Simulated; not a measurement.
# Ba on Ir(111): change of the work function

Aim: the work function of Ir(111) at several coverages of Ba (fcc site), and the dipole that each adsorbate carries.

Program: an electronic-structure code. Level of theory: plane-wave DFT, PBE, built-in PAW. Results are calculated unless marked as measured.

**1. The starting structure**

The cell holds 4 atoms: 4 Ir. Its edges and angles: a = 2.715 Å, b = 2.715 Å, c = 24.651 Å, α = 90.0°, β = 90.0°, γ = 60.0°. Vacuum lies along c.

**2. The clean slab**

The bare slab comes first, as the zero from which every change is counted. The two lowest layers are held at bulk places and the upper ones relax. The dipole correction removes the false field that a one-sided slab makes across the periodic vacuum, so each face gets a flat vacuum level of its own.

Input file input.yaml:

```yaml
crystal:
  lattice:
    - [2.7152900398, 0.0, 0.0]
    - [1.3576450199, 2.3515101531, 0.0]
    - [0.0, 0.0, 24.6510751011]
  atoms:
    - { symbol: Ir, position: [0.0, 0.0, 0.3650956383] }
    - { symbol: Ir, position: [0.3333333333, 0.3333333333, 0.4550318794] }
    - { symbol: Ir, position: [0.6666666667, 0.6666666667, 0.5449681206] }
    - { symbol: Ir, position: [0.0, 0.0, 0.6349043617] }
kpoints:
  mp_grid: { grid: [12, 12, 1] }
hamiltonian:
  xc: pbe
scf:
  occupations: { method: fermi_dirac, width: 0.1 }
  convergence: { dr2_threshold: 1.0e-08 }
efield:
  axis: 3
  dipole_correction: true
  ramp_position: 0.97
  ramp_width: 0.06
relax:
  f_tol: 0.02
  max_steps: 60
  constraints: [{ sites: [0, 1] }]
output:
  write_potential: true
  write_density: true
  volumetric_format: npy
```

Run with:

```bash
> dft run input.yaml --threads 4 --pin off --max-ram 16384MiB --backend cpu --events-out ev --progress --plain --runs-dir out
```

Numbers of over 12 decimals in the logs are rounded to 6 here.

The log of the run:

```text
Engine: dft, aarch64-unknown-linux-gnu
Pseudopotentials: kind: paw
Pseudopotential: Ir, paw, valence charge 17, recommended cutoff 420 eV (normal), Ir.paw
Functional definition: PBE
  parameter kappa = 0.804
  parameter beta = 0.066725
  exchange = pbe_x(kappa = kappa, mu = beta*pi^2/3)
  correlation = pbe_c(beta = beta)
Crystal: 4 atoms, lattice volume = 157.398 Å³
Basis set: ecut = 420 eV, 3101 PW (Γ), exchange–correlation on 40×40×360 points (8 copies of the dense FFT grid, shifted against one another)
Bands: 41, of which v1, the nominal top of the filled ones, is band 34 counted from 1 (33 counted from 0)
Symmetry: 6 space group operations
k-points: 19 of 144 (time reversal used)
Non-local potential: Ir, projectors of the file, l = 0: 3, l = 1: 2, l = 2: 2, l = 3: 1
PAW form: soft (Blöchl's): semilocal exchange-correlation on the pseudo side does not see the compensation charge
PAW one-centre angular grid: Ir, 590 points (default); XC on 64 Gauss nodes
Initial density: superposition of atomic densities (neutral atoms: chi_scale 0, normalization atom), corrected by the library's trained network
Initial wavefunctions: pseudopotential atomic-orbital guess
Functional: x = pbe(κ = 0.804, μ = 0.219515), c = pbe(β = 0.066725)
SCF iter   1: F=—  HF=-47739.534662 eV  |F-HF|=—  |Δ(HF+E_count)|=         —  Δρ=6.19e-3  dr2=3.30e-1  ethr=1.77e-3  p=0.000 e·Å  D=9.34e-15 V/Å  ΔV_dip=-0.00 eV  dr2_dipole=3.62e-7  V_vac-E_F(+/−)=5.19/5.19 eV  ⟨swp⟩=7.8  Hψ=3557  notcnv=0  defer=2
efield: sawtooth ramp at fractional position 0.9700 (set: `efield.ramp_position`, or a place that a band, a saddle search or an elastic batch's reference lends), width 0.0600; the density the first Hamiltonian is built on has a dipole p = 0.000 e·Å; the dipole correction subtracts the counter field D = 9.34e-15 V/Å, which shifts the + side's vacuum level by -0.00 eV against the − side's; the planar-averaged density in the ramp window peaks in size at 1.1e-5 e/Å³
preconditioner: auto → LDOS  [metal: Δε(μ)=0.097 eV  Ē_g=6.266 eV  σ=0.100 eV  W_gap=0.23  n_scr=18 (ndim 8)  ℏωp=17.8 eV  f_vac=0.579  D(μ)=3.93/eV (n_scr^D=16)  β→1.0]
SCF iter   2: F=—  HF=-47739.532903 eV  |F-HF|=—  |Δ(HF+E_count)|=   1.76e-3  Δρ=2.42e-3  dr2=2.91e-2  ethr=4.85e-4  p=-0.000 e·Å  D=-4.09e-5 V/Å  ΔV_dip=0.00 eV  dr2_dipole=6.08e-7  V_vac-E_F(+/−)=5.47/5.47 eV  ⟨swp⟩=1.8  Hψ=981  notcnv=0  defer=3
SCF iter   3: F=—  HF=-47739.530415 eV  |F-HF|=—  |Δ(HF+E_count)|=   2.49e-3  Δρ=5.42e-4  dr2=4.60e-4  ethr=4.28e-5  p=-0.000 e·Å  D=-3.23e-6 V/Å  ΔV_dip=0.00 eV  dr2_dipole=1.63e-8  V_vac-E_F(+/−)=5.48/5.48 eV  ⟨swp⟩=1.8  Hψ=1050  notcnv=0  defer=3
SCF iter   4: F=—  HF=-47739.530408 eV  |F-HF|=—  |Δ(HF+E_count)|=   6.62e-6  Δρ=1.07e-4  dr2=1.71e-5  ethr=6.77e-7  p=-0.000 e·Å  D=-2.54e-6 V/Å  ΔV_dip=0.00 eV  dr2_dipole=5.97e-10  V_vac-E_F(+/−)=5.49/5.48 eV  ⟨swp⟩=2.5  Hψ=1492  notcnv=0  defer=3
SCF iter   5: F=—  HF=-47739.530409 eV  |F-HF|=—  |Δ(HF+E_count)|=   4.11e-8  Δρ=3.97e-5  dr2=2.38e-6  ethr=2.51e-8  p=-0.000 e·Å  D=-6.64e-7 V/Å  ΔV_dip=0.00 eV  dr2_dipole=1.81e-10  V_vac-E_F(+/−)=5.49/5.49 eV  ⟨swp⟩=3.4  Hψ=1824  notcnv=0  defer=3
SCF iter   6: F=—  HF=-47739.530404 eV  |F-HF|=—  |Δ(HF+E_count)|=   4.32e-6  Δρ=1.67e-5  dr2=6.18e-7  ethr=3.51e-9  p=-0.000 e·Å  D=-9.94e-7 V/Å  ΔV_dip=0.00 eV  dr2_dipole=8.41e-11  V_vac-E_F(+/−)=5.49/5.49 eV  ⟨swp⟩=2.4  Hψ=1311  notcnv=0  defer=3
SCF iter   7: F=—  HF=-47739.530405 eV  |F-HF|=—  |Δ(HF+E_count)|=   3.13e-7  Δρ=3.98e-6  dr2=5.26e-8  ethr=9.08e-10  p=-0.000 e·Å  D=-2.22e-7 V/Å  ΔV_dip=0.00 eV  dr2_dipole=2.79e-12  V_vac-E_F(+/−)=5.49/5.49 eV  ⟨swp⟩=2.8  Hψ=1526  notcnv=0  defer=3
SCF iter   8: F=-47739.530405 eV  HF=-47739.530405 eV  |F-HF|=7.63e-9  |Δ(HF+E_count)|=   1.76e-8  Δρ=1.09e-6  dr2=3.19e-9  ethr=1.47e-11  p=-0.000 e·Å  D=-3.88e-8 V/Å  ΔV_dip=0.00 eV  dr2_dipole=1.15e-14  V_vac-E_F(+/−)=5.49/5.49 eV  ⟨swp⟩=11.1  Hψ=6015  notcnv=0
SCF 1 converged in 8 iterations: F = -47739.530405 eV  dr2 = 3.19e-9
  greatest PAW one-centre occupation: 1.000 electrons in one spin orbital (limit 2), on the Ir atom at site 1 (counted from 0), in its partial waves of l = 0
relax step   1: F+E_penalty+E_count = -47739.53040454 eV  Δ(F+E_penalty+E_count) = +0.000e0 eV  max|allowed force component| = 1.352e-1 eV/Å  Δτ_max = 0.0000 Å  (8 SCF iters, accepted)
Initial density: handed on by an earlier stage of this run
Initial wavefunctions: those handed on with the density
iter 1 solved again at ethr=1.27e-4 eV; its pass at ethr=3.10e-3 eV (dr2=8.61e-2 eV) is discarded
SCF iter   1: F=—  HF=-47739.531032 eV  |F-HF|=—  |Δ(HF+E_count)|=         —  Δρ=2.46e-3  dr2=7.87e-2  ethr=1.27e-4  p=-0.000 e·Å  D=-3.38e-7 V/Å  ΔV_dip=0.00 eV  dr2_dipole=3.17e-2  V_vac-E_F(+/−)=5.48/5.48 eV  ⟨swp⟩=1.9  Hψ=2300  notcnv=0  defer=5
efield: sawtooth ramp at fractional position 0.9700 (set: `efield.ramp_position`, or a place that a band, a saddle search or an elastic batch's reference lends), width 0.0600; the density the first Hamiltonian is built on has a dipole p = -0.000 e·Å; the dipole correction subtracts the counter field D = -3.38e-7 V/Å, which shifts the + side's vacuum level by +0.00 eV against the − side's; the planar-averaged density in the ramp window peaks in size at 2.8e-6 e/Å³
preconditioner: auto → LDOS  [metal: Δε(μ)=0.080 eV  Ē_g=6.312 eV  σ=0.100 eV  W_gap=0.19  n_scr=18 (ndim 8)  ℏωp=17.8 eV  f_vac=0.582  D(μ)=3.84/eV (n_scr^D=16)  β→1.0]
SCF iter   2: F=—  HF=-47739.530295 eV  |F-HF|=—  |Δ(HF+E_count)|=   7.36e-4  Δρ=1.06e-3  dr2=4.86e-3  ethr=1.16e-4  p=0.002 e·Å  D=2.34e-3 V/Å  ΔV_dip=-0.06 eV  dr2_dipole=1.15e-3  V_vac-E_F(+/−)=5.44/5.50 eV  ⟨swp⟩=2.0  Hψ=965  notcnv=0  defer=5
SCF iter   3: F=—  HF=-47739.529492 eV  |F-HF|=—  |Δ(HF+E_count)|=   8.04e-4  Δρ=4.91e-4  dr2=1.58e-3  ethr=7.15e-6  p=0.000 e·Å  D=5.10e-4 V/Å  ΔV_dip=-0.01 eV  dr2_dipole=1.15e-5  V_vac-E_F(+/−)=5.48/5.49 eV  ⟨swp⟩=3.0  Hψ=1497  notcnv=0  defer=5
SCF iter   4: F=—  HF=-47739.529184 eV  |F-HF|=—  |Δ(HF+E_count)|=   3.08e-4  Δρ=7.79e-5  dr2=1.08e-5  ethr=2.32e-6  p=0.001 e·Å  D=9.35e-4 V/Å  ΔV_dip=-0.02 eV  dr2_dipole=1.05e-6  V_vac-E_F(+/−)=5.47/5.49 eV  ⟨swp⟩=2.2  Hψ=1153  notcnv=0  defer=5
SCF iter   5: F=—  HF=-47739.529177 eV  |F-HF|=—  |Δ(HF+E_count)|=   7.14e-6  Δρ=3.71e-5  dr2=3.99e-6  ethr=1.59e-8  p=0.001 e·Å  D=8.37e-4 V/Å  ΔV_dip=-0.02 eV  dr2_dipole=1.40e-8  V_vac-E_F(+/−)=5.47/5.50 eV  ⟨swp⟩=2.9  Hψ=1583  notcnv=0  defer=5
SCF iter   6: F=—  HF=-47739.529168 eV  |F-HF|=—  |Δ(HF+E_count)|=   8.34e-6  Δρ=9.86e-6  dr2=2.12e-7  ethr=5.87e-9  p=0.001 e·Å  D=7.52e-4 V/Å  ΔV_dip=-0.02 eV  dr2_dipole=6.16e-9  V_vac-E_F(+/−)=5.48/5.49 eV  ⟨swp⟩=2.2  Hψ=1200  notcnv=0  defer=5
SCF iter   7: F=—  HF=-47739.529168 eV  |F-HF|=—  |Δ(HF+E_count)|=   2.30e-7  Δρ=4.00e-6  dr2=3.19e-8  ethr=3.11e-10  p=0.001 e·Å  D=7.21e-4 V/Å  ΔV_dip=-0.02 eV  dr2_dipole=6.66e-9  V_vac-E_F(+/−)=5.48/5.49 eV  ⟨swp⟩=3.1  Hψ=1431  notcnv=0  defer=5
SCF iter   8: F=-47739.529169 eV  HF=-47739.529169 eV  |F-HF|=8.45e-9  |Δ(HF+E_count)|=   8.39e-8  Δρ=1.08e-6  dr2=2.71e-9  ethr=1.47e-11  p=0.001 e·Å  D=7.05e-4 V/Å  ΔV_dip=-0.02 eV  dr2_dipole=3.01e-10  V_vac-E_F(+/−)=5.48/5.49 eV  ⟨swp⟩=11.2  Hψ=5954  notcnv=0
SCF 2 converged in 8 iterations: F = -47739.529169 eV  dr2 = 2.71e-9
  greatest PAW one-centre occupation: 1.000 electrons in one spin orbital (limit 2), on the Ir atom at site 2 (counted from 0), in its partial waves of l = 0
relax step   2: F+E_penalty+E_count = -47739.52916854 eV  Δ(F+E_penalty+E_count) = +1.236e-3 eV  max|allowed force component| = 2.063e-1 eV/Å  Δτ_max = 0.0402 Å  (8 SCF iters, rejected (line search))
SCF iter   1: F=—  HF=-47739.532187 eV  |F-HF|=—  |Δ(HF+E_count)|=         —  Δρ=1.53e-3  dr2=2.86e-2  ethr=4.36e-4  p=0.001 e·Å  D=7.05e-4 V/Å  ΔV_dip=-0.02 eV  dr2_dipole=1.13e-2  V_vac-E_F(+/−)=5.48/5.50 eV  ⟨swp⟩=2.7  Hψ=1390  notcnv=0  defer=5
efield: sawtooth ramp at fractional position 0.9700 (set: `efield.ramp_position`, or a place that a band, a saddle search or an elastic batch's reference lends), width 0.0600; the density the first Hamiltonian is built on has a dipole p = 0.001 e·Å; the dipole correction subtracts the counter field D = 7.05e-4 V/Å, which shifts the + side's vacuum level by -0.02 eV against the − side's; the planar-averaged density in the ramp window peaks in size at 2.3e-6 e/Å³
preconditioner: auto → LDOS  [metal: Δε(μ)=0.082 eV  Ē_g=6.284 eV  σ=0.100 eV  W_gap=0.20  n_scr=18 (ndim 8)  ℏωp=17.8 eV  f_vac=0.581  D(μ)=3.88/eV (n_scr^D=16)  β→1.0]
SCF iter   2: F=—  HF=-47739.531721 eV  |F-HF|=—  |Δ(HF+E_count)|=   4.67e-4  Δρ=6.52e-4  dr2=1.43e-3  ethr=4.20e-5  p=-0.000 e·Å  D=-4.32e-4 V/Å  ΔV_dip=0.01 eV  dr2_dipole=2.25e-4  V_vac-E_F(+/−)=5.50/5.49 eV  ⟨swp⟩=2.1  Hψ=1154  notcnv=0  defer=5
SCF iter   3: F=—  HF=-47739.531476 eV  |F-HF|=—  |Δ(HF+E_count)|=   2.44e-4  Δρ=3.15e-4  dr2=6.21e-4  ethr=2.10e-6  p=0.000 e·Å  D=4.60e-4 V/Å  ΔV_dip=-0.01 eV  dr2_dipole=3.40e-6  V_vac-E_F(+/−)=5.48/5.49 eV  ⟨swp⟩=2.9  Hψ=1511  notcnv=0  defer=5
SCF iter   4: F=—  HF=-47739.531352 eV  |F-HF|=—  |Δ(HF+E_count)|=   1.24e-4  Δρ=4.39e-5  dr2=3.31e-6  ethr=9.13e-7  p=0.000 e·Å  D=1.92e-4 V/Å  ΔV_dip=-0.00 eV  dr2_dipole=7.79e-8  V_vac-E_F(+/−)=5.49/5.49 eV  ⟨swp⟩=2.1  Hψ=1153  notcnv=0  defer=5
SCF iter   5: F=—  HF=-47739.531341 eV  |F-HF|=—  |Δ(HF+E_count)|=   1.07e-5  Δρ=2.02e-5  dr2=1.03e-6  ethr=4.87e-9  p=0.000 e·Å  D=2.40e-4 V/Å  ΔV_dip=-0.01 eV  dr2_dipole=6.27e-9  V_vac-E_F(+/−)=5.49/5.49 eV  ⟨swp⟩=3.1  Hψ=1636  notcnv=0  defer=5
SCF iter   6: F=—  HF=-47739.531341 eV  |F-HF|=—  |Δ(HF+E_count)|=   3.79e-7  Δρ=8.03e-6  dr2=1.31e-7  ethr=1.52e-9  p=0.000 e·Å  D=2.78e-4 V/Å  ΔV_dip=-0.01 eV  dr2_dipole=2.79e-9  V_vac-E_F(+/−)=5.49/5.49 eV  ⟨swp⟩=2.2  Hψ=1171  notcnv=0  defer=5
SCF iter   7: F=—  HF=-47739.531342 eV  |F-HF|=—  |Δ(HF+E_count)|=   1.54e-7  Δρ=2.33e-6  dr2=1.11e-8  ethr=1.93e-10  p=0.000 e·Å  D=2.91e-4 V/Å  ΔV_dip=-0.01 eV  dr2_dipole=3.45e-9  V_vac-E_F(+/−)=5.49/5.49 eV  ⟨swp⟩=2.3  Hψ=1199  notcnv=0  defer=5
SCF iter   8: F=-47739.531342 eV  HF=-47739.531342 eV  |F-HF|=4.76e-9  |Δ(HF+E_count)|=   3.00e-8  Δρ=5.88e-7  dr2=7.07e-10  ethr=1.47e-11  p=0.000 e·Å  D=2.99e-4 V/Å  ΔV_dip=-0.01 eV  dr2_dipole=3.66e-11  V_vac-E_F(+/−)=5.49/5.49 eV  ⟨swp⟩=10.5  Hψ=5643  notcnv=0
SCF 3 converged in 8 iterations: F = -47739.531342 eV  dr2 = 7.07e-10
relax step   3: F+E_penalty+E_count = -47739.53134163 eV  Δ(F+E_penalty+E_count) = -9.371e-4 eV  max|allowed force component| = 2.789e-3 eV/Å  Δτ_max = 0.0158 Å  (8 SCF iters, accepted)
NSCF: frozen V_eff on 19 k-points
the band table was solved once a step of the walk had ended and its energy, with any forces and stress, was formed, with the checks that follow a solve (3881 applications of the Hamiltonian). They found nothing against the state; the energy, forces and stress were not computed again (output.eigenvalues in the input reference)
WARN: The output density's exchange-correlation potential varies sharply where the density is thin. Do not read a vacuum level from v_tot or v_xc, or from such a field of the output density. On a cell that repeats whose density bears no net charge and no dipole along the vacuum's axis use v_es (v_loc + v_h of the components); under efield.dipole_correction with no amplitude use v_es + v_field, which holds any externa [...]
SCF converged after 8 iterations
Free energy (F): -47739.531342 eV
Harris-Foulkes:  -47739.531342 eV  (|F-HF|=4.76e-9)
Internal energy: -47739.398849 eV  (E = F + TS)
E sigma→0 (E₀):  -47739.465095 eV
Entropy (-TS):   -0.132493 eV (-33.123 meV/atom)
Fermi energy:    5.735751 eV
Dipole field:    D = 0.000308 V/Å  (p = 0.000268 e·Å, saw-weighted, corrected)
Work function:   Φ+ = 5.4864 eV   Φ− = 5.4940 eV
Levels:          The Fermi level and band energies are counted from a zero that moves with the ramp; work functions are not
--- Per-component energies (eV) ---
  E_band       = -1671.576538
  E_kinetic    = 2486.113090
  E_local      = -117421.112916  (includes V_loc(G=0)·N_el)
  E_nonlocal   = 291.629511
  E_hartree    = 57547.560114
  E_xc         = -1068.589999
  E_vxc        = -1195.849487  (∫ρ·V_xc dr)
  E_paw        = -36893.549534  (= ΣΔE_a)
  E_vpaw       = -927.471881  (= ΣTr[D̂ρ^β])
  E_aug_tail   = 0.000219  (compensation charges beyond the density's cutoff)
  E_efield     = 0.000000  (sawtooth field / dipole correction)
  E_vefield    = 0.000096  (∫n·V_field dr)
  E_ewald      = 47318.550667
  E_smearing   = -0.132493  (= −TS)
  E_closure    = -0.000000  (closes the sum)
  Σ components = -47739.531342   (vs F -47739.531342, Δ=0.00e0)
--- Forces (eV/Å), atoms counted from 1 ---
  atom   1  Ir     0.00000000    -0.00000000     0.12831674
  atom   2  Ir    -0.00000000    -0.00000000    -0.13090793
  atom   3  Ir     0.00000000     0.00000000    -0.00020093
  atom   4  Ir    -0.00000000     0.00000000     0.00278891
  max |Σ_I F_I| component: 3.21e-6 eV/Å
--- Band table (eV; the first three rows and the last of 19) ---
  k-point 0: bands = [... 30 lower, 2.8245, 4.5654, 4.5654, 4.9154, 4.9154, 5.0203, 5.8533, 5.8533, ... 3 higher]
  k-point 1: bands = [... 30 lower, 3.0292, 4.3234, 4.3914, 4.3950, 4.8764, 4.9658, 5.3069, 5.8533, ... 3 higher]
  k-point 2: bands = [... 30 lower, 3.6025, 3.6292, 3.8672, 4.2957, 4.5009, 4.9807, 5.8191, 5.8473, ... 3 higher]
  k-point 18: bands = [... 30 lower, 4.4076, 4.4245, 5.5716, 6.0441, 6.1830, 6.1849, 11.3203, 11.4245, ... 3 higher]
--- Relaxed structure (3 steps of the walk, 2 accepted, 0 SCFs on fresh bases) ---
  F+E_penalty+E_count = -47739.53134163 eV   max|allowed force component| = 2.789e-3 eV/Å
  atoms:
    - { symbol: Ir, position: [0.0, 0.0, 0.365096] }
    - { symbol: Ir, position: [0.333333, 0.333333, 0.4550318794] }
    - { symbol: Ir, position: [0.666667, 0.666667, 0.544863] }
    - { symbol: Ir, position: [-7.456012734791833e-19, 0, 0.634264] }
```

Wall time 9.4 s (4 threads of Arm Neoverse V1, shared host); peak memory 0.46 GiB; 36 s of CPU time.

Step by step:

| step | energy less that of the first step (eV) | largest force component (eV/Å) |
| --- | --- | --- |
| 1 | 0.0000 | 0.1352 |
| 2 | 0.0012 | 0.2063 |
| 3 | -0.0009 | 0.0028 |

Relaxation step 2 was tried and not accepted.

Forces are held to the 6 operations that the run works with; a distortion that breaks them can't arise in this run.

The atoms that moved most (Å):

| atom | dx | dy | dz | length |
| --- | --- | --- | --- | --- |
| Ir4 | 0.000 | 0.000 | -0.016 | 0.016 |

Final coordinates:

```xyz
4
Lattice="2.7153 0.0000 0.0000 1.3576 2.3515 0.0000 0.0000 0.0000 24.6511" Properties=species:S:1:pos:R:3
Ir    0.0000    0.0000    9.0000
Ir    1.3576    0.7838   11.2170
Ir    2.7153    1.5677   13.4315
Ir    0.0000    0.0000   15.6353
```

This step gave:

```
energy at zero smearing   : -47739.4651 eV
work function, upper face : 5.486 eV
dipole along the normal   : 2.68e-4 e·Å
```

Running mean over 2.217 Å of the planar mean; the ramp of the sawtooth is left out. Table of electron's electrostatic potential energy less the Fermi level by z:

z (Å), electron's electrostatic potential energy less the Fermi level (eV) and a bar from the least value:
```
        4        5.5 ##############################
        5        5.5 ##############################
        6        5.4 ##############################
        7        4.3 ############################
        8       -5.5 #############
        9      -12.7 #
       10      -13.3 
       11      -13.5 
       12      -13.6 
       13      -13.6 
       14      -13.6 
       15      -13.3 
       16      -11.7 ###
       17       -0.8 ####################
       18        5.0 #############################
       19        5.5 ##############################
       20        5.5 ##############################
       21        5.5 ##############################
```

The relaxation took 3 steps and lowered the energy by 9.4e-4 eV; the largest force on the free atoms ends at 0.0028 eV/Å.

The work function of the upper face is 5.49 eV.

[end of part 1 of 3]

[Logs are printed without paths, hosts, clocks, repeated set-up lines and the standing remarks that a program may print on its own settings, such as how far it seeks lower states.]

[Hosts, paths, dates, database ids (printed as entryN), source tags and the programs' standing remarks are cut or masked in the printed files.]

[Maps of the electrostatic potential energy from the program leave out the sawtooth potential of an applied field or a dipole correction, so their vacuum need not be flat; planar profiles and work functions include it.]
